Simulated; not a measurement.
# Simulated STM of W(100)-p(2x2)-Gd surface alloy, part 2 of 4

What would an STM show on W(100)-p(2x2)-Gd surface alloy at several biases?

Plane-wave DFT, LDA, built-in PAW (the session's first sound run).

So far, work function, upper face (eV): step 2 (relaxing the slab) 3.66.

## (3) Images and spectra

This step: plane-wave DFT, LDA, built-in PAW; Tersoff-Hamann images.

In the Tersoff-Hamann model the current follows the density of the states between the Fermi level and the bias, at the tip's place. That density is a faint tail, so the mesh is dense, empty bands are added and converged tightly, and narrow windows give the spectrum.

File input.yaml:

```yaml
crystal:
  lattice:
    - [6.32, 0.0, 0.0]
    - [0.0, 6.32, 0.0]
    - [0.0, 0.0, 24.164]
  atoms:
    - { symbol: W, position: [0.0, 0.0, 0.3517629532] }
    - { symbol: W, position: [0.0, 0.5, 0.3517629532] }
    - { symbol: W, position: [0.5, 0.0, 0.3517629532] }
    - { symbol: W, position: [0.5, 0.5, 0.3517629532] }
    - { symbol: W, position: [0.25, 0.25, 0.4171494786] }
    - { symbol: W, position: [0.25, 0.75, 0.4171494786] }
    - { symbol: W, position: [0.75, 0.25, 0.4171494786] }
    - { symbol: W, position: [0.75, 0.75, 0.4171494786] }
    - { symbol: W, position: [0.0, 0.0, 0.4809194595] }
    - { symbol: W, position: [0.0, 0.5, 0.47976446] }
    - { symbol: W, position: [0.5, 0.0, 0.47976446] }
    - { symbol: W, position: [0.5, 0.5, 0.4817955073] }
    - { symbol: W, position: [0.2495548831, 0.2495548831, 0.5465095911] }
    - { symbol: W, position: [0.2495548831, 0.7504451169, 0.5465095911] }
    - { symbol: W, position: [0.7504451169, 0.2495548831, 0.5465095911] }
    - { symbol: W, position: [0.7504451169, 0.7504451169, 0.5465095911] }
    - { symbol: W, position: [0.0, 0.0, 0.6028874941] }
    - { symbol: W, position: [0.0, 0.5, 0.6015555309] }
    - { symbol: W, position: [0.5, 0.0, 0.6015555309] }
    - { symbol: Gd, position: [0.5, 0.5, 0.6339831117], spin: 7.0 }
magnetization:
  spin_polarized: true
kpoints:
  mp_grid: { grid: [10, 10, 1] }
hamiltonian:
  xc: lda
scf:
  occupations: { method: fermi_dirac, width: 0.05 }
  convergence: { dr2_threshold: 1.0e-09 }
  n_extra_bands: 38
efield:
  axis: 3
  dipole_correction: true
  ramp_position: 0.97
  ramp_width: 0.06
output:
  band_densities:
    - { e_range: [-0.05, 0] }
    - { e_range: [-0.4, 0] }
    - { e_range: [-1.2, 0] }
    - { e_range: [0, 0.05] }
    - { e_range: [0, 0.4] }
    - { e_range: [0, 1.2] }
    - { e_range: [-2.0, -1.8] }
    - { e_range: [-1.8, -1.6] }
    - { e_range: [-1.6, -1.4] }
    - { e_range: [-1.4, -1.2] }
    - { e_range: [-1.2, -1.0] }
    - { e_range: [-1.0, -0.8] }
    - { e_range: [-0.8, -0.6] }
    - { e_range: [-0.6, -0.4] }
    - { e_range: [-0.4, -0.2] }
    - { e_range: [-0.2, 0.0] }
    - { e_range: [0.0, 0.2] }
    - { e_range: [0.2, 0.4] }
    - { e_range: [0.4, 0.6] }
    - { e_range: [0.6, 0.8] }
    - { e_range: [0.8, 1.0] }
    - { e_range: [1.0, 1.2] }
    - { e_range: [1.2, 1.4] }
    - { e_range: [1.4, 1.6] }
    - { e_range: [1.6, 1.8] }
    - { e_range: [1.8, 2.0] }
  band_residual_tolerance: 0.0001
  dos: { projected: true, e_range: [-5, 4] }
  write_potential: true
  write_density: true
  volumetric_format: npy
```

Launch:

```sh
dft run input.yaml --threads 4 --pin off --max-ram 12288MiB --backend cpu --events-out ev --progress --plain --runs-dir out
```

Numbers of over 12 decimals in the logs are rounded to 6 here.

What it wrote:

```text
Gd: projections on atomic orbitals take those of the free atom [Kr 4d10] 4f7 5s2 5p6 5d1 6s2, of charge +0.00 (hamiltonian.pseudopotentials.projection_atoms); the dataset's partial waves leave at most 2.5e-4 of an orbital's norm unspanned inside its sphere
[...]
Crystal: 20 atoms, lattice volume = 965.168 Å³
Basis set: ecut = 420 eV, 18909 PW (Γ)
Bands: 180, of which v1, the nominal top of the filled ones, is band 142 counted from 1 (141 counted from 0)
Symmetry: 8 space group operations
k-points: 21 of 100
[...]
Starting moments: Σ|m| = 7 μB on 1 of 20 sites
[...]
SCF iter   1: F=—  HF=-201589.528499 eV  |F-HF|=—  |Δ(HF+E_count)|=         —  Δρ=2.35e-2 (↑2.27e-2 ↓2.35e-2)  dr2=1.77e2  dr2_m=1.27e-1  M=6.942 μB ∫|m|=7.038 μB  β_m=1.00  ethr=3.10e-3  p=-0.000 e·Å  D=-1.39e-7 V/Å  ΔV_dip=0.00 eV  dr2_dipole=1.26e1  V_vac-E_F(+/−)=7.27/7.27 eV  ⟨swp⟩=10.5  Hψ=40290  notcnv=0  defer=38
[...]
SCF iter  18: F=-201573.658642 eV  HF=-201573.658642 eV  |F-HF|=2.91e-11  |Δ(HF+E_count)|=  2.62e-10  Δρ=6.26e-8 (↑5.15e-8 ↓6.26e-8)  dr2=6.16e-11  dr2_m=2.07e-11  M=7.312 μB ∫|m|=7.478 μB  ethr=1.00e-12  p=0.190 e·Å  D=3.57e-2 V/Å  ΔV_dip=-0.86 eV  dr2_dipole=2.76e-12  V_vac-E_F(+/−)=3.67/4.53 eV  ⟨swp⟩=1.2  Hψ=15399  notcnv=0
SCF 1 converged in 18 iterations: F = -201573.658642 eV  dr2 = 6.16e-11
[...]
NSCF: frozen V_eff on 21 k-points
efield: sawtooth ramp at fractional position 0.9700 (kept from the solve that this one continues, or follows in the run), width 0.0600; the density the first Hamiltonian is built on has a dipole p = 0.190 e·Å; the dipole correction subtracts the counter field D = 3.57e-2 V/Å, which shifts the + side's vacuum level by -0.86 eV against the − side's; the planar-averaged density in the ramp window peaks in size at 5.0e-7 e/Å³
SCF converged after 18 iterations
an eigenvalue changed by more than its tolerance at an iteration that met the thresholds in force, so the SCF went on 1 time: the last check found none over its tolerance
Magnetization: 7.3116 μB (145.6558 up, 138.3442 down)
Absolute magnetization: 7.4825 μB (∫|ρ↑−ρ↓|, with the PAW one-centre terms)
[...]
Per-site moments (μB) at R_I (Å): [(-0.0071711, 1.128864), (0.00317025, 1.128864), (0.00317025, 1.128864), (0.000238258, 1.128864), (-0.000442328, 1.113143), (-0.000442328, 1.113143), (-0.000442328, 1.113143), (-0.000442328, 1.113143), (0.00157781, 1.119638), (0.000524287, 1.113143), (0.000524287, 1.113143), (-0.00574882, 1.124619), (-0.0016855, 1.072664), (-0.0016855, 1.072664), (-0.0016855, 1.072664), (-0.0016855, 1.072664), (-0.00647692, 1.078113), (0.036124, 1.072664), (0.036124, 1.072664), (6.999840, 1.269962)]
Free energy (F): -201573.658642 eV
[...]
Internal energy: -201573.481172 eV  (E = F + TS)
E sigma→0 (E₀):  -201573.569907 eV
Entropy (-TS):   -0.177470 eV (-8.873 meV/atom)
Fermi energy:    4.713362 eV
Dipole field:    D = 0.035680 V/Å  (p = 0.190310 e·Å, saw-weighted, corrected)
Work function:   Φ+ = 3.6653 eV   Φ− = 4.5275 eV
[...]
--- Band table (eV; the first three rows and the last of 42) ---
  k-point 0 ↑: bands = [... 138 lower, 4.1807, 4.3941, 4.5136, 4.5136, 4.5536, 4.6771, 4.7121, 4.7210, ... 34 higher]
  k-point 1 ↑: bands = [... 138 lower, 4.2961, 4.3509, 4.4545, 4.4890, 4.5721, 4.7161, 4.7756, 4.7787, ... 34 higher]
  k-point 2 ↑: bands = [... 138 lower, 4.2457, 4.2903, 4.4463, 4.4685, 4.5621, 4.6395, 4.6756, 4.9016, ... 34 higher]
  k-point 20 ↓: bands = [... 138 lower, 4.5083, 4.5108, 4.6254, 4.6254, 4.6267, 4.8046, 4.8373, 5.1612, ... 34 higher]
--- Band densities, each state counted as filled ---
  window                                       electrons  max residual (eV)  cut levels
  e_range: [-0.05, 0]                0.540000 + 0.770000             3.7e-6           0
  e_range: [-0.4, 0]                 4.340000 + 4.700000             3.7e-6           0
  e_range: [-1.2, 0]               11.200000 + 11.300000             3.7e-6           0
  e_range: [0, 0.05]                 0.650000 + 0.410000             3.8e-6           0
  e_range: [0, 0.4]                  3.640000 + 3.940000             1.3e-5           0
  e_range: [0, 1.2]                11.130000 + 17.830000             4.6e-5           0
  e_range: [-2, -1.8]                2.230000 + 2.210000             1.1e-6           0
  e_range: [-1.8, -1.6]              2.280000 + 2.400000             1.1e-6           0
  e_range: [-1.6, -1.4]              1.890000 + 2.090000             1.1e-6           0
  e_range: [-1.4, -1.2]              2.260000 + 2.060000             1.2e-6           0
  e_range: [-1.2, -1]                1.530000 + 1.650000             1.7e-6           0
  e_range: [-1, -0.8]                1.480000 + 1.520000             1.5e-6           0
  e_range: [-0.8, -0.6]              1.350000 + 1.130000             1.8e-6           0
  e_range: [-0.6, -0.4]              2.500000 + 2.300000             2.0e-6           0
  e_range: [-0.4, -0.2]              2.240000 + 2.590000             1.4e-6           0
  e_range: [-0.2, 0]                 2.100000 + 2.110000             3.7e-6           0
  e_range: [0, 0.2]                  1.840000 + 1.840000             1.1e-5           0
  e_range: [0.2, 0.4]                1.800000 + 2.100000             1.3e-5           0
  e_range: [0.4, 0.6]                1.800000 + 6.040000             4.6e-5           0
  e_range: [0.6, 0.8]                1.790000 + 3.390000             3.9e-5           0
  e_range: [0.8, 1]                  1.510000 + 1.960000             3.3e-5           0
  e_range: [1, 1.2]                  2.390000 + 2.500000             4.6e-5           0
  e_range: [1.2, 1.4]                2.760000 + 2.330000             4.6e-5           0
  e_range: [1.4, 1.6]                2.610000 + 2.800000             3.5e-5           0
  e_range: [1.6, 1.8]                2.980000 + 2.670000             3.4e-5           0
  e_range: [1.8, 2]                  2.550000 + 2.320000             2.7e-6           0
```

Wall time 9.4 min (4 threads of AMD EPYC 9R14 (Zen 4), shared host); peak memory 8.4 GiB.

Reading the cycles: dr2 is the Hartree energy of the density residual (eV), the measure of convergence; HF is the Harris–Foulkes estimate of the energy, which meets the free energy F at convergence.

This step gave:

```
energy at zero smearing        : -201573.5699 eV
total moment                   : 7.312 μB
work function, upper face      : 3.665 eV
work function, lower face      : 4.527 eV
dipole along the normal        : 0.1903 e·Å
decay constant at -0.05 V      : 1.032 Å⁻¹
decay constant at -0.4 V       : 0.9753 Å⁻¹
decay constant at -1.2 V       : 1.006 Å⁻¹
decay constant at +0.05 V      : 1.014 Å⁻¹
decay constant at +0.4 V       : 0.9812 Å⁻¹
decay constant at +1.2 V       : 0.9381 Å⁻¹
step between the vacuum levels : -0.8622 eV
```

Tip height over the top atom over a1 and a2. Constant current at the density 1.748e-04 e/Å^3, sample bias +1.2 V.

Ten even steps from '_' (3.77 Å) to '@' (4.13 Å):
```
______..::--++**%%@@@@@@@@@@%%##**==--..______
______..::--++**##%%@@@@@@@@%%##**==--::..____
__....::::==++**##%%@@@@@@@@%%##**==--::....__
..::::::--==++**##%%%%@@@@%%%%##**==----::::..
--------====++**##%%%%%%%%%%##****++==--------
========++++++**######%%%%####****++++========
******************##########******************
##########****************************########
%%%%%%%%######********++++********####%%%%%%%%
@@@@@@%%%%%%##****++++++++++****####%%%%@@@@@@
@@@@@@@@%%%%##****++++==++++++**##%%%%@@@@@@@@
@@@@@@@@%%%%##****++++====++++**##%%%%@@@@@@@@
@@@@@@@@%%%%##****++++++++++****####%%%%@@@@@@
@@%%%%%%%%####******++++++++****####%%%%%%%%@@
%%%%########**********************##########%%
**********************************************
++++++++++++******############****++++++++++++
----======++++**####%%%%%%%%##****++======----
::::::----==++**##%%%%%%%%%%####**++==--::::::
......::--==++**##%%@@@@@@%%%%##**==--::::....
____....::==++**##%%@@@@@@@@%%##**==--::..____
______..::--++**%%%%@@@@@@@@%%##**==--::..____
______..::--++**%%@@@@@@@@@@%%##**==--..______
```
Columns: a1 from 0 to 0.978; rows upwards: a2 from 0 to 0.978.

Tip height over the top atom over a1 and a2. Constant current at the density 5.723e-05 e/Å^3, sample bias -0.05 V.

Ten even steps from '0' (2.14 Å) to '9' (2.57 Å):
```
55667788999999988877655
55667788999999988877665
66677888999999988877766
77777888999999998877777
77778888999999998887777
88888888999999988888888
88888888888888888888888
88899888877777888899888
99999998766556788999999
99999998754334678999999
99999998642013578999999
99999998641003578999999
99999998653124678999999
99999998765445678999999
99999988776667788999999
88888888888888888888888
88888888899999988888888
77788888999999988888877
77777888999999998887777
66777888999999998877766
66677788999999988877666
55667788999999988877655
55667788999999988877655
```
Columns: a1 from 0 to 0.978; rows upwards: a2 from 0 to 0.978.

Tip height over the top atom over a1 and a2. Constant current at the density 5.603e-05 e/Å^3, sample bias -0.05 V, tip polarisation 0.4 along the up spin.

Ten even steps from '0' (2.26 Å) to '9' (2.60 Å):
```
11234567788998876543211
11234567789998876543221
22334567889999876544322
33444567899999876554433
44455567899999877655444
55556667899999877665555
66666777888888877776666
77777777777777777777777
88888888766556778888888
88999998754334678999988
99999998642013578999999
99999998641003578999999
89999998653124678999998
88889988765445678999888
77788888776667778888877
77777777888888877777777
66666677889999877666666
55555667899999877655555
44445567899999876654444
33344567889999876554333
22234567789999876544322
11234567789998876543211
01234567788998876543211
```
Columns: a1 from 0 to 0.978; rows upwards: a2 from 0 to 0.978.

Tip height over the top atom over a1 and a2. Constant current at the density 4.749e-05 e/Å^3, sample bias -0.4 V, tip polarisation 0.4 along the up spin.

Values in Å, 12 rows by 16 columns, each cell a mean:
```
3.85 3.85 3.88 3.91 3.95 3.98 4.00 4.02 4.02 4.01 3.99 3.96 3.92 3.89 3.86 3.85
3.87 3.88 3.90 3.93 3.96 3.99 4.01 4.03 4.03 4.02 4.00 3.97 3.94 3.91 3.89 3.87
3.92 3.92 3.94 3.96 3.99 4.01 4.03 4.05 4.05 4.04 4.02 4.00 3.97 3.95 3.93 3.92
3.96 3.97 3.98 4.00 4.02 4.04 4.05 4.07 4.07 4.06 4.05 4.03 4.01 3.99 3.97 3.96
4.00 4.00 4.01 4.03 4.04 4.06 4.07 4.08 4.08 4.07 4.06 4.05 4.03 4.02 4.01 4.00
4.02 4.02 4.03 4.04 4.06 4.07 4.08 4.09 4.09 4.08 4.07 4.06 4.05 4.04 4.02 4.02
4.01 4.02 4.03 4.04 4.06 4.07 4.08 4.08 4.09 4.08 4.07 4.06 4.05 4.03 4.02 4.01
3.99 3.99 4.01 4.02 4.04 4.06 4.07 4.08 4.08 4.07 4.06 4.04 4.03 4.01 4.00 3.99
3.95 3.95 3.97 3.99 4.01 4.03 4.05 4.06 4.06 4.05 4.04 4.02 4.00 3.98 3.96 3.95
3.90 3.91 3.93 3.95 3.98 4.01 4.03 4.04 4.04 4.03 4.02 3.99 3.96 3.94 3.92 3.90
3.86 3.87 3.89 3.92 3.96 3.99 4.01 4.03 4.03 4.02 4.00 3.97 3.93 3.90 3.88 3.87
3.84 3.85 3.88 3.91 3.94 3.98 4.00 4.02 4.02 4.01 3.99 3.96 3.92 3.89 3.86 3.84
```
Columns: a1 from 0 to 0.978; rows upwards: a2 from 0 to 0.978.

Density over a1 and a2. Constant height 4 Å over the top atom, sample bias -0.4 V.

Ten even steps from '_' (3.63 × 1e-5 e/Å³) to '@' (5.53 × 1e-5 e/Å³):
```
______....::--==++**######****++==--::..______
______..::--==++****########**++==--::....____
____....::--==++**##########**++====--::....__
......::--====++**####%%%%####**++==--::::....
::::::----==++**####%%%%%%%%##****++==----::::
------====++**####%%%%%%%%%%%%##**++++====----
======++++****##%%%%@@@@@@%%%%####****++======
++++++****####%%%%@@@@@@@@@@%%%%####****++++++
********####%%%%@@@@@@@@@@@@@@%%%%%%####******
****######%%%%@@@@@@@@@@@@@@@@@@%%%%%%######**
########%%%%@@@@@@@@@@@@@@@@@@@@@@%%%%%%######
########%%%%@@@@@@@@@@@@@@@@@@@@@@%%%%%%######
########%%%%%%@@@@@@@@@@@@@@@@@@@@%%%%########
******####%%%%%%@@@@@@@@@@@@@@@@%%%%######****
++++******##%%%%%%@@@@@@@@@@@@%%%%####******++
==++++++****####%%%%@@@@@@@@%%%%####**++++++==
--======++++**##%%%%%%@@@@%%%%##****++======--
::------==++++**##%%%%%%%%%%####**++====----::
..::::::--==++****##%%%%%%####**++==----::::..
......::::--==++**##########****++==--::......
____....::--==++****########**++==--::....____
______..::--==++++**######****++==--::..______
______....::--==++**######****++==--::..______
```
Columns: a1 from 0 to 0.978; rows upwards: a2 from 0 to 0.978.

The local density of states 4 A over the top atom by energy, zero at the Fermi level; values in e/(Å³ eV):

| energy (eV) | mean over the cell | over Gd (atom 20) | over W (atom 17) |
| --- | --- | --- | --- |
| -1.90 | 4.3e-6 | 4.0e-6 | 3.3e-6 |
| -1.70 | 5.9e-6 | 4.2e-6 | 7.0e-6 |
| -1.50 | 8.4e-6 | 6.2e-6 | 1.0e-5 |
| -1.30 | 1.6e-5 | 2.8e-5 | 1.3e-5 |
| -1.10 | 2.1e-5 | 3.4e-5 | 1.7e-5 |
| -0.90 | 1.7e-5 | 3.0e-5 | 1.0e-5 |
| -0.70 | 4.2e-5 | 5.5e-5 | 3.1e-5 |
| -0.50 | 9.5e-5 | 1.1e-4 | 7.4e-5 |
| -0.30 | 1.1e-4 | 1.2e-4 | 8.5e-5 |
| -0.10 | 1.3e-4 | 1.5e-4 | 9.7e-5 |
| -0.03 | 5.7e-5 | 4.5e-5 | 4.9e-5 |
| 0.03 | 5.4e-5 | 4.0e-5 | 3.4e-5 |
| 0.10 | 4.7e-5 | 4.3e-5 | 2.9e-5 |
| 0.30 | 1.5e-4 | 7.9e-5 | 1.5e-4 |
| 0.50 | 1.7e-4 | 1.2e-4 | 1.4e-4 |
| 0.70 | 1.9e-4 | 1.9e-4 | 1.2e-4 |
| 0.90 | 1.6e-4 | 1.7e-4 | 6.5e-5 |
| 1.10 | 1.6e-4 | 1.9e-4 | 6.2e-5 |
| 1.30 | 2.8e-4 | 5.3e-4 | 1.3e-4 |
| 1.50 | 3.0e-4 | 7.1e-4 | 1.1e-4 |
| 1.70 | 5.6e-4 | 0.00176 | 1.3e-4 |
| 1.90 | 5.5e-4 | 0.00147 | 2.6e-4 |

Table of spin polarisation of the vacuum states at 4 A by energy, zero at the Fermi level:

| energy (eV) | mean over the cell | over Gd (atom 20) | over W (atom 17) |
| --- | --- | --- | --- |
| -1.90 | 0.162 | 0.232 | 0.0880 |
| -1.70 | -0.0161 | 0.113 | -0.0466 |
| -1.50 | 0.0654 | 0.118 | 0.0210 |
| -1.30 | 0.129 | 0.144 | 0.0778 |
| -1.10 | 0.0241 | 0.0762 | -0.0428 |
| -0.90 | 0.0500 | 0.00883 | 0.153 |
| -0.70 | 0.289 | 0.276 | 0.303 |
| -0.50 | 0.0284 | -0.0134 | 0.0219 |
| -0.30 | -0.295 | -0.262 | -0.300 |
| -0.10 | 0.196 | 0.318 | 0.114 |
| -0.03 | -0.0483 | 0.299 | -0.351 |
| 0.03 | 0.465 | 0.381 | 0.307 |
| 0.10 | 0.163 | 0.105 | 0.0689 |
| 0.30 | 0.206 | 0.372 | 0.0637 |
| 0.50 | 0.207 | 0.363 | 0.187 |
| 0.70 | -0.175 | -0.0888 | -0.636 |
| 0.90 | -0.192 | -0.339 | -0.00667 |
| 1.10 | -0.296 | -0.183 | -0.176 |
| 1.30 | 0.202 | 0.308 | 0.212 |
| 1.50 | 0.231 | 0.408 | -0.0745 |
| 1.70 | 0.561 | 0.663 | 0.314 |
| 1.90 | 0.533 | 0.589 | 0.654 |

States from -0.4 to 0 eV. The planar mean of the window's density by height over the top atom:

| height over the top atom (Å) | planar mean of the window's density (e/Å³) |
| --- | --- |
| 1.50 | 0.00381 |
| 1.75 | 0.00264 |
| 2.00 | 0.00179 |
| 2.25 | 0.00120 |
| 2.50 | 7.8e-4 |
| 2.75 | 5.1e-4 |
| 3.00 | 3.2e-4 |
| 3.25 | 2.0e-4 |
| 3.50 | 1.3e-4 |
| 3.75 | 7.8e-5 |
| 4.00 | 4.8e-5 |
| 4.25 | 2.9e-5 |
| 4.50 | 1.8e-5 |
| 4.75 | 1.1e-5 |
| 5.00 | 6.5e-6 |
| 5.25 | 3.9e-6 |
| 5.50 | 2.4e-6 |
| 5.75 | 1.4e-6 |
| 6.00 | 8.5e-7 |
| 6.25 | 5.1e-7 |
| 6.50 | 3.0e-7 |
| 6.75 | 1.8e-7 |
| 7.00 | 1.1e-7 |

Projected DOS per atom over height of the atomic layer and energy from the Fermi level. Layers: W4 W4 W4 W4 W3 Gd from below.

Ten even steps from '0' (0.2 states/eV) to '9' (18.5 states/eV), each cell a mean:
```
000000
000001
000001
000000
000000
000002
000008
000000
100000
000000
000000
000000
000000
000000
000000
000000
000000
000000
000000
000000
000009
000000
```
Columns: height of the atomic layer (Å) from 8.5 to 15.3 (not evenly spaced); rows upwards: energy from the Fermi level (eV) from -4.97 to 2.73.

Spin density in the ca plane at fractional y = 0.500, with atoms of W and Gd within 0.2 Å of it.

Ten even steps from '0' (0 e/Å³) to '9' (12 e/Å³), each cell a mean:
```
00000000000000000000000000000000000000000000
00000000000000000000000000000000000000000000
00000000000000000000000000000000000000000000
00000000000000000000000000000000000000000000
00000000000000000000000000000000000000000000
00000000000000000000000000000000000000000000
00000000000000000000000110000000000000000000
00000000000000000000002751000000000000000000
00000000000000000000003971000000000000000000
00000000000000000000001320000000000000000000
00000000000000000000000000000000000000000000
00000000000000000000000000000000000000000000
00000000000000000000000000000000000000000000
00000000000000000000000000000000000000000000
00000000000000000000000000000000000000000000
00000000000000000000000000000000000000000000
00000000000000000000000000000000000000000000
```
Columns run along c (16.0 Å, from fractional 0.29 to 0.95 of the cell), rows up along a (6.3 Å). Atoms in or near the plane, at fractional coordinates: W at (0.35, 0.00), W at (0.35, 0.50), W at (0.48, 0.00), W at (0.48, 0.50), W at (0.60, 0.00), Gd at (0.63, 0.50).

(Part 2 of 4 ends here.)

[Logs are printed without paths, hosts, clocks, repeated set-up lines and the standing remarks that a program may print on its own settings, such as how far it seeks lower states.]

[Hosts, paths, dates, database ids (printed as entryN), source tags and the programs' standing remarks are cut or masked in the printed files.]
